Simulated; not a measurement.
# Is the response still linear at 0.25 V/Å? 1T-SiTe2 bilayer, AA

The dipole of a slab grows in proportion to a weak field along its normal. Does the weak-field slope carry to a strong field?

How it was computed: unnamed code, plane waves with PAW datasets (the program's set soft_2), PBE-D4; atoms held at their relaxed places, 18 Å of vacuum, dipole correction, cell area 12.15 Å², 18×18 k-points, smearing 0.02585 eV. Without field the slab has no gap over 0.05 eV.

| run | field (V/Å) | dipole (e·Å) |
| --- | --- | --- |
| run 1 | −0.03 | −0.02515 |
| run 2 | 0.00 | 0.00000 |
| run 3 | 0.03 | 0.02515 |
| run 4 | 0.25 | ? |

**Question.** What value belongs in the row marked “?”, and how far can the other rows tell?

A least-squares line through the 3 rows shown has slope 0.838333 and intercept 0.000000; no row lies more than 0.00001 e·Å off it. A perfect conductor with that slope would be 180.95 × 0.83833 / 12.15 = 12.49 Å thick. At 0.25 it gives 0.838333 × 0.25 + 0.000000 = 0.20958 e·Å, beyond the rows fitted. Rounding and scatter of the rows alone allow about ±0.00004 e·Å there.

The run itself gives 0.20961 e·Å: a miss of +0.00003 e·Å. That is under 1 % of the induced dipole, so the response is still linear.

Caveats: Ions are held, so this is the electronic response. Of the series that stay linear within 1 %, this collection keeps about one in seven, and it keeps all that bend. With a small gap or none the response hangs on mesh and smearing, which were not varied here. Spin-orbit coupling is left out, which changes the bands of elements this heavy.

Measured cost of this study's runs, whether or not they are used above (SiTe2, 6 atoms, cutoff 420 eV), all on 4 threads of Intel Xeon Platinum 8259CL at 2.50GHz (Skylake/Cascade Lake), shared host:

| run | level | k-mesh | runs | wall time |
| --- | --- | --- | --- | --- |
| cell relaxation | PBE-D4 | 12×12×1 | 1 | 82 s |
| SCF, bands and DOS | PBE-D4 | 18×18×1 | 2 | 37 to 38 s each |
| SCF and bands | PBE-D4 | 18×18×1 | 4 | 24 s each |
| relaxation of atoms | PBE-D4 | 12×12×1 | 2 | 27 s each |
| SCF and bands | PBE, spin-orbit | 12×12×1 | 2 | 88 s each |
